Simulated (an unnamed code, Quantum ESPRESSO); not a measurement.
## Co (001), hcp: a film clamped to its substrate

A thin film takes the in-plane lattice of its substrate and is free along the normal. How do the free axis and the stress follow the misfit? The strained cell has c along the film normal; unstrained it is a = 2.4541 Å, b = 2.4541 Å, c = 3.9674 Å, α = 90.00°, β = 90.00°, γ = 120.00°, with 2 atoms.

Calculated with Quantum ESPRESSO 7.5, PBEsol, GBRV 1.5 ultrasoft potentials, cutoff 680 eV, Fermi–Dirac smearing 0.05 eV, k-mesh 20×20×11, ferromagnetic start, no spin-orbit coupling.

Relaxed positions at 0 %:

```
atom       x       y       z
  Co  0.3333  0.6667  0.7500
  Co  0.6667  0.3333  0.2500
```

| ε∥ (%) | a (Å) | c (Å) | ε⊥ (%) | σ (GPa, tension positive) |
| --- | --- | --- | --- | --- |
| −3 | 2.3804 | 4.0377 | 1.772 | −19.54 |
| −2 | 2.4050 | 4.0134 | 1.160 | −12.37 |
| −1 | 2.4295 | 3.9901 | 0.572 | −5.84 |
| 0 | 2.4541 | 3.9675 | 0.005 | −0.02 |
| 2 | 2.5031 | 3.9228 | −1.124 | 9.79 |
| 3 | 2.5277 | 3.9011 | −1.669 | 13.76 |

**Question.** A film of this kind shows the reflection with d = c/4 at 2θ = 102.707° (Cu Kα1, λ = 1.5406 Å). What are its in-plane strain and stress?

Least squares with y = y0 + y1 ε + y2 ε² (ε in %) gives ε⊥ = −0.002 + (−0.5726) ε + (0.0058) ε² and σ = 0.00 + (5.546) ε + (−0.321) ε² GPa. The linear terms put the ratio of free to applied strain at −0.573 and the biaxial modulus at 555 GPa.

Bragg's law gives c = 4λ/(2 sin θ) = 3.9451 Å, so ε⊥ = −0.560 %. Solving the quadratic for the root near zero gives ε∥ = 0.98 % and σ = 5.15 GPa. The run was made at +1 % and its stress is 5.22 GPa.

With c as the unique axis, zero normal stress gives ε⊥/ε∥ = −2C13/C33 for relaxed atoms, so 2C13/C33 is about 0.57.

The negative ε² term means that the crystal stiffens in compression and softens in tension.

The same fit over all rows at other levels or in other programs gives the strain ratio = −0.564 with PBEsol (unnamed code), −0.571 with PBEsol (Quantum ESPRESSO, PseudoDojo) and −0.581 with LDA (Quantum ESPRESSO, GBRV).

Measured cost of this study's runs, whether or not they are used above (cell relaxation, Co, 2 atoms, k-mesh 20×20×11), on shared hosts:

| program | level | cutoff | hardware | runs | wall time |
| --- | --- | --- | --- | --- | --- |
| unnamed code | PBEsol, spin-polarised | 600 eV | 3 threads of Intel Xeon at 2.80GHz (Skylake/Cascade Lake) | 8 | 38 s to 2 min each |

[Logs are printed without paths, hosts, clocks, repeated set-up lines and the standing remarks that a program may print on its own settings, such as how far it seeks lower states.]
